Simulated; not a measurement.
# SiTe2 (model cell, started as fluorite), mode at q = (0.25, -0.5, -0.25) of 73.2i cm⁻¹, pattern of space group no. 142: energy from the parent against largest atomic shift, fitted and tested on a withheld row

System: SiTe2 (model cell, started as fluorite), mode at q = (0.25, -0.5, -0.25) of 73.2i cm⁻¹, pattern of space group no. 142, 4 Si and 8 Te in the cell. Cell as run: a = 6.835, b = 6.835, c = 8.372 Å, angles 65.9, 65.9, 90.0°, 12 atoms. From the study “SiTe2 (model cell, started as fluorite): following an unstable mode”.

Method: DFT PBEsol, scalar-relativistic, plane waves, PAW. Settings shared by all rows: cutoff 420 eV, Methfessel-Paxton occupations, smearing width 0.15 eV. Each path keeps the symmetry of its pattern, so a lower phase may lie along a pattern not tried. Spin-orbit coupling is left out, which can matter for the heavy elements here. The starting cell was built on a prototype and not taken from a measurement, so the phase need not exist.

The table, with one value held back:

```tsv
largest atomic shift (Å)	energy from the parent (meV/atom)
0	0.00
0.04	-1.22
0.08	-4.76
0.14	?
0.22	-28.50
0.32	-48.88
0.45	-67.85
0.6	-69.76
```

Choose a law, fit it, and give the withheld energy from the parent (largest atomic shift = 0.14 Å).

**Law.** Measured from the parent, where it is zero, the energy is expanded in even powers of the amplitude, as for a mode whose two signs are alike. In symbols, E = c2 u² + c4 u⁴ + c6 u⁶, with energy from the parent in meV/atom.

**Fit.** Least squares on 6 rows gives c2 = -679.477, c4 = 2161.1 and c6 = -2255.73.

```tsv
largest atomic shift (Å)	computed	fit	computed − fit
0.04	-1.22	-1.082	-0.138
0.08	-4.76	-4.261	-0.499
0.22	-28.50	-28.080	-0.420
0.32	-48.88	-49.340	0.460
0.45	-67.85	-67.707	-0.143
0.6	-69.76	-69.776	0.016
```

The quadratic term is negative, so the parent is unstable along this mode; the fit's minimum lies at u = 0.529 Å, 70.3 meV/atom down.

**Prediction.** At largest atomic shift = 0.14 Å the law predicts -12.505 meV/atom. The computed value is -13.44 meV/atom, 0.935 below the prediction. The row lies between fitted rows, so this is an interpolation. The miss is 2.8 times the rms residual of the fit, 0.336.

Wall times in the study that this comes from, which may hold more runs than are used here (PBEsol, SiTe2, cutoff 420 eV), all on 4 threads of Arm Neoverse V2, shared host:

| run | atoms | k-mesh | q-mesh | runs | wall time |
| --- | --- | --- | --- | --- | --- |
| SCF | 3 | 6×6×6 | – | 1 | 1.1 s |
| cell relaxation | 3 | 6×6×6 | – | 1 | 2.5 s |
| cell relaxation | 3 | 10×10×10 | – | 1 | 3.9 s |
| SCF | 3 | 10×10×10 | – | 1 | 1.3 s |
| cell relaxation | 3 | 12×12×12 | – | 1 | 7.1 s |
| DFPT phonons | 3 | 12×12×12 | – | 1 | 24 s |
| DFPT phonons | 3 | 12×12×12 | 4×4×4 | 1 | 19 min |
| SCF | 6 | 6×6×6 | – | 8 | 3.6 to 4.2 s each |
| cell relaxation | 6 | 6×6×6 | – | 1 | 2.1 min |
| cell relaxation | 6 | 8×8×4 | – | 1 | 33 s |
| DFPT phonons | 6 | 8×8×4 | – | 1 | 95 s |
| SCF | 12 | 6×6×6 | – | 8 | 8.7 to 14 s each |

[Logs are printed without paths, hosts, clocks, repeated set-up lines and the standing remarks that a program may print on its own settings, such as how far it seeks lower states.]

[Hosts, paths, dates, database ids (printed as entryN), source tags and the programs' standing remarks are cut or masked in the printed files.]
